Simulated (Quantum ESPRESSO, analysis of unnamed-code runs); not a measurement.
## InP (F-43m):Mg_In (−1), modes by finite differences (Quantum ESPRESSO)

Aim: the highest vibrational modes at Mg_In in InP (F-43m), charge −1, from forces under small displacements. Model: a cell of 64 host atoms with 1 In taken out and 1 Mg put in.

Calculated with Quantum ESPRESSO 7.5; Quantum ESPRESSO plane-wave DFT, PBE, GBRV 1.5 PBE potentials; relaxation and finite-displacement force constants of a defect supercell.

## (1) The starting structure

The cell holds 64 atoms: 31 In, 32 P and 1 Mg. Its edges and angles: a = 11.874 Å, b = 11.874 Å, c = 11.874 Å, α = 90.0°, β = 90.0°, γ = 90.0°. It derives from InP. Nearest the centre at fractional (0.500, 0.500, 0.500): Mg57 at 0.04 Å, P8 at 2.56 Å, P53 at 2.57 Å, P31 at 2.59 Å, P46 at 2.59 Å, In59 at 4.17 Å, In42 at 4.18 Å, In27 at 4.18 Å. The cell carries charge −1.

The host's cell was relaxed beforehand at this level; the supercell's shortest repeat is 11.9 Å, and it is sampled at the zone centre.

## (2) Relaxation

Harmonic modes want a structure without forces; the start is slightly displaced and has no symmetry.

pw.in reads:

```
&CONTROL
  calculation = 'relax'
  prefix = 'pwscf'
  outdir = './tmp'
  pseudo_dir = './pseudo'
  tprnfor = .true.
  disk_io = 'low'
  nstep = 90
  forc_conv_thr = 0.00047
  etot_conv_thr = 0.0001
/
&SYSTEM
  ibrav = 0
  nat = 64
  ntyp = 3
  ecutwfc = 45
  ecutrho = 360
  nbnd = 295
  occupations = 'smearing'
  smearing = 'fd'
  degauss = 0.00073499
  tot_charge = -1
  nosym = .true.
/
&ELECTRONS
  conv_thr = 6d-08
  electron_maxstep = 100
  mixing_beta = 0.5
/
&IONS
  ion_dynamics = 'bfgs'
/
ATOMIC_SPECIES
In   114.8180 in_pbe_v1.4.uspp.F.UPF
P     30.9738 p_pbe_v1.5.uspp.F.UPF
Mg    24.3050 mg_pbe_v1.4.uspp.F.UPF
CELL_PARAMETERS angstrom
  11.8742398762    0.0000000000    0.0000000000
   0.0000000000    0.0000000000  -11.8742398762
   0.0000000000   11.8742398762    0.0000000000
ATOMIC_POSITIONS crystal
In    -0.0010130309    0.0003137400   -0.0016729816
In     0.0005311227    0.2498614146    0.2514350980
In     0.2493018745   -0.0009458447    0.2490086350
In     0.2520651213    0.2515579886    0.0003445721
P      0.1237894823    0.1247437110    0.3770212061
P      0.1228119001    0.3764694321    0.1248942717
P      0.3742050589    0.1259010851    0.1243835321
P      0.3756990491    0.3757445924    0.3749203074
In     0.0005174704    0.0020755308    0.5010483054
In    -0.0003243114    0.2502187364    0.7487610819
In     0.2483711563    0.0000478587    0.7500261369
In     0.2496155488    0.2505004830    0.4986762186
P      0.1236213910    0.1247160420    0.8732880478
P      0.1235986262    0.3740947787    0.6264783634
P      0.3724762805    0.1263917311    0.6253437637
P      0.3750417592    0.3775118616    0.8750551176
In    -0.0002948684    0.4987847636   -0.0003231239
In    -0.0014924494    0.7513882650    0.2509323231
In     0.2495815005    0.4981699065    0.2489382817
In     0.2507177888    0.7491891064    0.0030718587
P      0.1260674276    0.6257662952    0.3760619832
P      0.1249115374    0.8755009383    0.1267058636
P      0.3752384989    0.6242304141    0.1249731897
P      0.3745390331    0.8746938144    0.3748075306
In     0.0001301428    0.4988684121    0.4989073329
In    -0.0016402918    0.7516200933    0.7484827043
In     0.2512215169    0.5012266508    0.7495444655
In     0.2485649337    0.7513325156    0.5005319892
P      0.1233930615    0.6265117276    0.8757756198
P      0.1245926836    0.8755625649    0.6249914586
P      0.3749316664    0.6256529607    0.6266911906
P      0.3734091944    0.8752586685    0.8726797516
In     0.4995550153    0.0005864518    0.0003348731
In     0.4993953653    0.2506565807    0.2490888060
In     0.7502024046   -0.0001268820    0.2495195237
In     0.7524016534    0.2519909778    0.0006052406
P      0.6271898618    0.1261892297    0.3754393675
P      0.6261458194    0.3757771679    0.1250223033
P      0.8741997270    0.1249392142    0.1237450585
P      0.8763501707    0.3744683987    0.3745893816
In     0.5023693888   -0.0003253122    0.4984656820
In     0.4996128970    0.2512958899    0.7486619066
In     0.7499806912    0.0006715249    0.7505480731
In     0.7500687082    0.2496253723    0.5009123220
P      0.6260973378    0.1243835323    0.8755828528
P      0.6273074749    0.3748364470    0.6257872149
P      0.8758968285    0.1254266018    0.6238389274
P      0.8760020273    0.3730440495    0.8757968342
In     0.5000132299    0.4975401622   -0.0018472691
In     0.5013805846    0.7482620062    0.2486625618
In     0.7500409325    0.5005310074    0.2477085749
In     0.7493571330    0.7510005719    0.0020096210
P      0.6246796207    0.6254787331    0.3746503850
P      0.6238453062    0.8736397386    0.1252767591
P      0.8757882328    0.6264524918    0.1238283472
P      0.8751502920    0.8757960497    0.3741074206
Mg     0.4978781447    0.4988420912    0.5024639366
In     0.4987697225    0.7483041183    0.7511472864
In     0.7469814236    0.5004901028    0.7493065517
In     0.7508189002    0.7502910898    0.4998465602
P      0.6249262630    0.6222714290    0.8773411929
P      0.6243370189    0.8715986625    0.6238299327
P      0.8737623486    0.6249537888    0.6242756563
P      0.8756104554    0.8745061024    0.8762999176
K_POINTS gamma
```

Started as:

```sh
OMP_NUM_THREADS=1 mpirun -n 4 pw.x -in pw.in > pw.out
```

The program printed:

```text
[shortened: banners, details of potentials and solvers, and blank lines are left out]
     gamma-point specific algorithms are used
     one sub-group per band group will be used
     scalapack distributed-memory algorithm (size of sub-group:  2*  2 procs)
     bravais-lattice index     =            0
     lattice parameter (alat)  =      22.4391  a.u.
     unit-cell volume          =   11298.3248 (a.u.)^3
     number of atoms/cell      =           64
     number of atomic types    =            3
     number of electrons       =       574.00
     number of Kohn-Sham states=          295
     kinetic-energy cutoff     =      45.0000  Ry
     charge density cutoff     =     360.0000  Ry
     scf convergence threshold =      6.0E-08
     mixing beta               =       0.5000
     number of iterations used =            8  plain     mixing
     energy convergence thresh.=      1.0E-04
     force convergence thresh. =      4.7E-04
     Exchange-correlation=  SLA  PW   PBX  PBC
                           (   1   4   3   4   0   0   0)
     nstep                     =           90
     crystal axes: (cart. coord. in units of alat)
               a(1) = (   1.000000   0.000000   0.000000 )
               a(2) = (   0.000000   0.000000  -1.000000 )
               a(3) = (   0.000000   1.000000   0.000000 )
     PseudoPot. # 1 for In read from file:
     in_pbe_v1.4.uspp.F.UPF
     Pseudo is Ultrasoft + core correction, Zval = 13.0
[...]
PseudoPot. # 2 for P  read from file:
     p_pbe_v1.5.uspp.F.UPF
     Pseudo is Ultrasoft + core correction, Zval =  5.0
[...]
PseudoPot. # 3 for Mg read from file:
     mg_pbe_v1.4.uspp.F.UPF
     Pseudo is Ultrasoft, Zval = 10.0
[...]
atomic species   valence    mass     pseudopotential
     In               13.00   114.81800     In( 1.00)
     P                 5.00    30.97380     P ( 1.00)
     Mg               10.00    24.30500     Mg( 1.00)
     No symmetry found
     site n.     atom                  positions (alat units)
         1        In     tau(   1) = (  -0.0010130  -0.0016730  -0.0003137  )
         2        In     tau(   2) = (   0.0005311   0.2514351  -0.2498614  )
         3        In     tau(   3) = (   0.2493019   0.2490086   0.0009458  )
         4        In     tau(   4) = (   0.2520651   0.0003446  -0.2515580  )
[...]
number of k points=     1  Fermi-Dirac smearing, width (Ry)=  0.0007
                       cart. coord. in units 2pi/alat
        k(    1) = (   0.0000000   0.0000000   0.0000000), wk =   2.0000000
     Dense  grid:   651820 G-vectors     FFT dimensions: ( 135, 135, 135)
     Smooth grid:   230332 G-vectors     FFT dimensions: (  96,  96,  96)
     starting charge     526.1946, renormalised to     574.0000
     Self-consistent Calculation
     iteration #  1     ecut=    45.00 Ry     beta= 0.50
     total energy              =   -4733.39858734 Ry
     estimated scf accuracy    <      78.25928191 Ry
     iteration #  2     ecut=    45.00 Ry     beta= 0.50
     total energy              =   -4758.68607231 Ry
     estimated scf accuracy    <       7.20207680 Ry
     iteration #  3     ecut=    45.00 Ry     beta= 0.50
     total energy              =   -4759.64208381 Ry
     estimated scf accuracy    <       2.03027716 Ry
[...]
estimated scf accuracy    <       0.00014767 Ry
     iteration # 10     ecut=    45.00 Ry     beta= 0.50
     total energy              =   -4760.07990366 Ry
     estimated scf accuracy    <       0.00002955 Ry
[... 135 further cycles ...]
     iteration #  7     ecut=    45.00 Ry     beta= 0.50
     total energy              =   -4760.09684353 Ry
     estimated scf accuracy    <          1.6E-09 Ry
     iteration #  8     ecut=    45.00 Ry     beta= 0.50
     End of self-consistent calculation
          k = 0.0000 0.0000 0.0000 ( 28778 PWs)   bands (ev):
   -68.3393 -35.1137 -35.1134 -35.1133  -7.9055  -7.9053  -7.9051  -7.8683
    -7.8683  -7.8680  -7.8679  -7.8677  -7.8677  -7.8598  -7.8516  -7.8513
    -7.8510  -7.8396  -7.8393  -7.8286  -7.8251  -7.8248  -7.8247  -7.8245
    -7.8243  -7.8241  -7.8226  -7.8225  -7.8224  -7.8074  -7.8071  -7.7766
[...]
the Fermi energy is     6.7265 ev
!    total energy              =   -4760.09684353 Ry
     estimated scf accuracy    <          3.8E-10 Ry
     smearing contrib. (-TS)   =      -0.00000000 Ry
     internal energy E=F+TS    =   -4760.09684353 Ry
     The total energy is F=E-TS. E is the sum of the following terms:
     one-electron contribution =   -1901.96150953 Ry
     hartree contribution      =    1322.86506413 Ry
     xc contribution           =   -1378.90262100 Ry
     ewald contribution        =   -2802.09777713 Ry
     convergence has been achieved in   8 iterations
     Forces acting on atoms (cartesian axes, Ry/au):
     atom    1 type  1   force =    -0.00019796    0.00001054    0.00005518
     atom    2 type  1   force =     0.00002908    0.00012808   -0.00029278
     atom    3 type  1   force =    -0.00016674   -0.00013841    0.00027050
     atom    4 type  1   force =     0.00020009    0.00023919   -0.00000515
[...]
Total force =     0.002037     Total SCF correction =     0.000081
     Energy error            =      1.1E-05 Ry
     Gradient error          =      5.0E-04 Ry/Bohr
     number of scf cycles    =  15
     number of bfgs steps    =  14
     energy             old  =   -4760.0968325674 Ry
     energy             new  =   -4760.0968435317 Ry
     CASE: energy            _new < energy            _old
     new trust radius        =       0.0020578068 bohr
     new conv_thr            =       0.0000000006 Ry
ATOMIC_POSITIONS (crystal)
In               0.0000181683       -0.0000193480       -0.0001969919
In              -0.0002362467        0.2502628167        0.2502591578
In               0.2504714573        0.0001296100        0.2504706934
In               0.2502210290        0.2506594281       -0.0003496844
[...]
Self-consistent Calculation
     iteration #  1     ecut=    45.00 Ry     beta= 0.50
     total energy              =   -4760.09684744 Ry
     estimated scf accuracy    <       0.00000738 Ry
     iteration #  2     ecut=    45.00 Ry     beta= 0.50
     total energy              =   -4760.09684844 Ry
     estimated scf accuracy    <       0.00001309 Ry
     iteration #  3     ecut=    45.00 Ry     beta= 0.50
     total energy              =   -4760.09685060 Ry
     estimated scf accuracy    <       0.00000038 Ry
[...]
estimated scf accuracy    <       0.00000002 Ry
     iteration #  6     ecut=    45.00 Ry     beta= 0.50
     total energy              =   -4760.09685078 Ry
     estimated scf accuracy    <          6.6E-09 Ry
     iteration #  7     ecut=    45.00 Ry     beta= 0.50
     total energy              =   -4760.09685078 Ry
     estimated scf accuracy    <          1.3E-09 Ry
     iteration #  8     ecut=    45.00 Ry     beta= 0.50
     End of self-consistent calculation
          k = 0.0000 0.0000 0.0000 ( 28778 PWs)   bands (ev):
   -68.3394 -35.1137 -35.1135 -35.1134  -7.9055  -7.9052  -7.9050  -7.8685
    -7.8685  -7.8682  -7.8681  -7.8678  -7.8677  -7.8598  -7.8518  -7.8516
    -7.8511  -7.8398  -7.8394  -7.8286  -7.8251  -7.8249  -7.8248  -7.8244
    -7.8243  -7.8241  -7.8228  -7.8227  -7.8225  -7.8075  -7.8070  -7.7763
[...]
the Fermi energy is     6.7265 ev
!    total energy              =   -4760.09685078 Ry
     estimated scf accuracy    <          1.7E-10 Ry
     smearing contrib. (-TS)   =      -0.00000000 Ry
     internal energy E=F+TS    =   -4760.09685078 Ry
     The total energy is F=E-TS. E is the sum of the following terms:
     one-electron contribution =   -1901.97118442 Ry
     hartree contribution      =    1322.86966255 Ry
     xc contribution           =   -1378.90266813 Ry
     ewald contribution        =   -2802.09266078 Ry
     convergence has been achieved in   8 iterations
     Forces acting on atoms (cartesian axes, Ry/au):
     atom    1 type  1   force =    -0.00010370    0.00005360    0.00008436
     atom    2 type  1   force =     0.00000083    0.00008940   -0.00027881
     atom    3 type  1   force =    -0.00019871   -0.00006902    0.00032536
     atom    4 type  1   force =     0.00009699    0.00014758   -0.00008795
[...]
Total force =     0.001837     Total SCF correction =     0.000046
     Energy error            =      7.3E-06 Ry
     Gradient error          =      4.2E-04 Ry/Bohr
     bfgs converged in  16 scf cycles and  15 bfgs steps
     (criteria: energy <  1.0E-04 Ry, force <  4.7E-04 Ry/Bohr)
     End of BFGS Geometry Optimization
     Final energy             =   -4760.0968507826 Ry
Begin final coordinates
ATOMIC_POSITIONS (crystal)
In               0.0000181683       -0.0000193480       -0.0001969919
In              -0.0002362467        0.2502628167        0.2502591578
In               0.2504714573        0.0001296100        0.2504706934
In               0.2502210290        0.2506594281       -0.0003496844
[...]
End final coordinates
   JOB DONE.
```

The job ended after 61 min (4 MPI ranks of Arm Neoverse N1, shared host; peak memory 3.8 GiB).

Step by step:

```
step  energy less that of the first step (eV)
   0                                   0.0000
   1                                  -0.0908
   2                                  -0.1601
   3                                  -0.2084
   4                                  -0.2143
   5                                  -0.2210
   6                                  -0.2257
   7                                  -0.2276
   8                                  -0.2284
   9                                  -0.2291
  10                                  -0.2296
  11                                  -0.2299
  12                                  -0.2301
  13                                  -0.2303
  14                                  -0.2304
  15                                  -0.2305
```

The atoms that moved most (Å):

```
atom      dx      dy      dz  length
 P46  -0.052  -0.031  -0.025   0.065
In51  -0.019   0.044  -0.023   0.053
 P31   0.020  -0.040   0.027   0.053
In28   0.035   0.024   0.030   0.052
 P61  -0.002  -0.034  -0.032   0.047
In60  -0.030  -0.028   0.021   0.046
 P53  -0.019   0.026   0.029   0.043
In36  -0.033  -0.007   0.018   0.039
```

First to last step the energy falls by 0.231 eV; the largest move, 0.07 Å, is that of P46.

## (3) Displaced atoms

Forces at +u and −u give one row of force constants by a central difference; the threshold is tighter, since small differences of forces are read.

5 atoms, those nearest to the centre (P8, P31, P46, P53 and Mg57) are moved by ±0.015 Å along x, y and z, one at a time: 30 runs. The first:

pw.in reads:

```
&CONTROL
  calculation = 'scf'
  prefix = 'pwscf'
  outdir = './tmp'
  pseudo_dir = './pseudo'
  tprnfor = .true.
  disk_io = 'low'
/
&SYSTEM
  ibrav = 0
  nat = 64
  ntyp = 3
  ecutwfc = 45
  ecutrho = 360
  nbnd = 295
  occupations = 'smearing'
  smearing = 'fd'
  degauss = 0.00073499
  tot_charge = -1
  nosym = .true.
/
&ELECTRONS
  conv_thr = 1d-09
  electron_maxstep = 100
  mixing_beta = 0.5
  startingpot = 'file'
  startingwfc = 'file'
/
ATOMIC_SPECIES
In   114.8180 in_pbe_v1.4.uspp.F.UPF
P     30.9738 p_pbe_v1.5.uspp.F.UPF
Mg    24.3050 mg_pbe_v1.4.uspp.F.UPF
CELL_PARAMETERS angstrom
  11.8742398762    0.0000000000    0.0000000000
   0.0000000000    0.0000000000  -11.8742398762
   0.0000000000   11.8742398762    0.0000000000
ATOMIC_POSITIONS crystal
In     0.0000181683   -0.0000193480   -0.0001969919
In    -0.0002362467    0.2502628167    0.2502591578
[... 5 atom lines left out ...]
P      0.3780030313    0.3769953259    0.3767697842
[... 22 atom lines left out ...]
P      0.3766260974    0.6234039157    0.6232822265
[... 12 atom lines left out ...]
In     0.7484071887    0.2517849972    0.5023229387
[... 1 atom line left out ...]
P      0.6229698852    0.3769113251    0.6231648307
[... 6 atom lines left out ...]
P      0.6230592717    0.6230575580    0.3768472575
[... 3 atom lines left out ...]
Mg     0.4997663600    0.5001271393    0.5001333850
[... 6 atom lines left out ...]
P      0.8745392499    0.8750192931    0.8748503727
K_POINTS gamma
```

The program printed:

```text
[shortened: banners, details of potentials and solvers, and blank lines are left out]
[banner, memory and clock lines left out]
     gamma-point specific algorithms are used
     one sub-group per band group will be used
     bravais-lattice index     =            0
     lattice parameter (alat)  =      22.4391  a.u.
     unit-cell volume          =   11298.3248 (a.u.)^3
     number of atoms/cell      =           64
     number of atomic types    =            3
     number of electrons       =       574.00
     number of Kohn-Sham states=          295
     kinetic-energy cutoff     =      45.0000  Ry
     charge density cutoff     =     360.0000  Ry
     scf convergence threshold =      1.0E-09
     mixing beta               =       0.5000
     number of iterations used =            8  plain     mixing
     Exchange-correlation=  SLA  PW   PBX  PBC
                           (   1   4   3   4   0   0   0)
     crystal axes: (cart. coord. in units of alat)
[...]
The initial density is read from file :
     ./tmp/pwscf.save/charge-density
     Self-consistent Calculation
     iteration #  1     ecut=    45.00 Ry     beta= 0.50
     total energy              =   -4760.09453227 Ry
     estimated scf accuracy    <       0.00651523 Ry
     iteration #  2     ecut=    45.00 Ry     beta= 0.50
[...]
total energy              =   -4760.09677640 Ry
     estimated scf accuracy    <          2.1E-09 Ry
     iteration # 11     ecut=    45.00 Ry     beta= 0.50
[...]
k = 0.0000 0.0000 0.0000 ( 28778 PWs)   bands (ev):
   -68.3324 -35.1070 -35.1067 -35.1062  -7.9057  -7.9054  -7.9051  -7.8688
[...]
the Fermi energy is     6.7268 ev
!    total energy              =   -4760.09677640 Ry
     estimated scf accuracy    <          8.8E-10 Ry
[...]
convergence has been achieved in  11 iterations
     Forces acting on atoms (cartesian axes, Ry/au):
     atom    1 type  1   force =    -0.00012369    0.00005981    0.00008001
[...]
Total force =     0.006549     Total SCF correction =     0.000110
```

It took 3.9 min on 4 MPI ranks; peak memory 3.9 GiB.

Force on Mg57 when it is itself moved (eV/Å):

```
move       Fx       Fy       Fz
  −x   0.0941  -0.0008  -0.0008
  +x  -0.0949  -0.0010  -0.0011
  −y  -0.0004   0.0938  -0.0009
  +y  -0.0005  -0.0954  -0.0010
  −z  -0.0003  -0.0009   0.0935
  +z  -0.0005  -0.0009  -0.0956
```

The 30 runs took 2 h together.

## (4) The modes

The force constants among the moved atoms are symmetrised, corrected on the diagonal by the sum over all atoms, weighted by the masses and diagonalised.

Frequencies (cm⁻¹): 160, 160, 161, 282, 282, 282, 283, 295, 295, 295, 295, 295, 342, 342, 342.

The highest, neighbours within 1.3 cm⁻¹ together:

```
mode (cm⁻¹)  modes     mostly on  share
        342      3  Mg57 and 4 P   1.00
        295      5     4 P atoms   1.00
        283      4     4 P atoms   1.00
```

## (5) Results

```json
{
  "atoms displaced": "5",
  "highest modes": "342 (3 modes), 295 (5 modes), 283 (4 modes) cm⁻¹",
  "highest mode lies on": "Mg57 and 4 P, share 1.00"
}
```

What this shows: The highest mode lies at 342 cm⁻¹, with a share of 1.00 on Mg57 and 4 P. In the relaxed cell the nearest neighbours of Mg57 are P46 at 2.53 Å, P53 at 2.53 Å and P8 at 2.53 Å. The host's spectrum isn't part of this session; modes inside it are discrete here only because the other atoms are held. The runs told in this session's steps took 3 h of wall time together, on 4 MPI ranks. Limits: harmonic modes at zero temperature, one cell at the zone centre, and PBE's own bond lengths, which move frequencies by a few per cent; hydrogen in a bridge or a short hydrogen bond is strongly anharmonic, and modes on the outer displaced atoms depend on the cut.

[Logs are printed without paths, hosts, clocks, repeated set-up lines and the standing remarks that a program may print on its own settings, such as how far it seeks lower states.]

[Hosts, paths, dates, database ids (printed as entryN), source tags and the programs' standing remarks are cut or masked in the printed files.]
